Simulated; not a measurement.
Records of electronic-structure calculations.

### A ladder of settings on twisted h-SiC/h-AlN monolayer on bilayer, 46.83° (114 atoms)

The cell holds 114 atoms: 38 Si, 38 C, 19 Al and 19 N. Its edges and angles: a = 13.578 Å, b = 13.578 Å, c = 18.580 Å, α = 90.0°, β = 90.0°, γ = 120.0°. It derives from SiC and AlN. h-SiC (a = 3.1 A) under h-AlN (a = 3.13 A), monolayer on bilayer, commensurate cell of 19 unit cells a layer, twist 46.83 deg, both strained to the mean lattice constant; facing atoms 3.19, 3.39 A apart; 12 A of vacuum; flat layers, displaced by a Gaussian of 0.01 A. Regions: layer 1, 38 atoms (19 Si and 19 C); layer 2, 38 atoms (19 Si and 19 C); layer 3, 38 atoms (19 Al and 19 N). Vacuum lies along c.

```
method                                           : Kohn-Sham DFT, PBE+D3(BJ), PAW (set soft_2), plane waves (and 5 further levels or steps)
program                                          : unnamed code
settings of one run                              : cutoff 420 eV, 1×1×1 k-mesh, Gaussian occupations, smearing width 0.025 eV
cost                                             : 9 runs, 8.6 min in all on 8 threads of Arm Neoverse V2, shared host (the runs of this entry)
notes                                            : One k-point samples the zone, so gaps and level spacings can miss the band edges. The program’s warnings: xc potential rough in thin density. At 114 atoms the run with support functions medium takes roughly 6.2 times the time of plane waves (whose run also made extra analyses, so the like-for-like ratio is larger), in 15 SCF cycles against 9. The geometry was built by rule, was displaced at random and isn’t relaxed at this level: its force components are 0.32 eV/Å r.m.s. Beside vacuum, support functions can miss their usual error bounds without a warning.
free energy per atom                             : -449.4360 eV/atom
r.m.s. force component                           : 0.3231 eV/Å
spacing of highest filled and lowest empty level : 2.353 eV
wall time of the 9 DFT runs                      : 8.6 min
```

Tightening the reference moves its forces by 2.3 % with cutting off the images along the normal, so it isn't converged in the treatment of images. No finished run tests a higher cutoff or a denser k-mesh on its own, so convergence there is open. Of the other numerical variants, support functions medium (0.071 %) and cutoff 350 eV (0.56 %) stay within 1 % of the reference; cutoff 200 eV (10 %) lies over 1 %. Among the changes of functional, dispersion, potentials or spin set against this reference, rPW86 exchange with PBE correlation+rVV10 moves the forces most, by 63 meV/Å r.m.s. (19 %).

[Logs are printed without paths, hosts, clocks, repeated set-up lines and the standing remarks that a program may print on its own settings, such as how far it seeks lower states.]

[Hosts, paths, dates, database ids (printed as entryN), source tags and the programs' standing remarks are cut or masked in the printed files.]
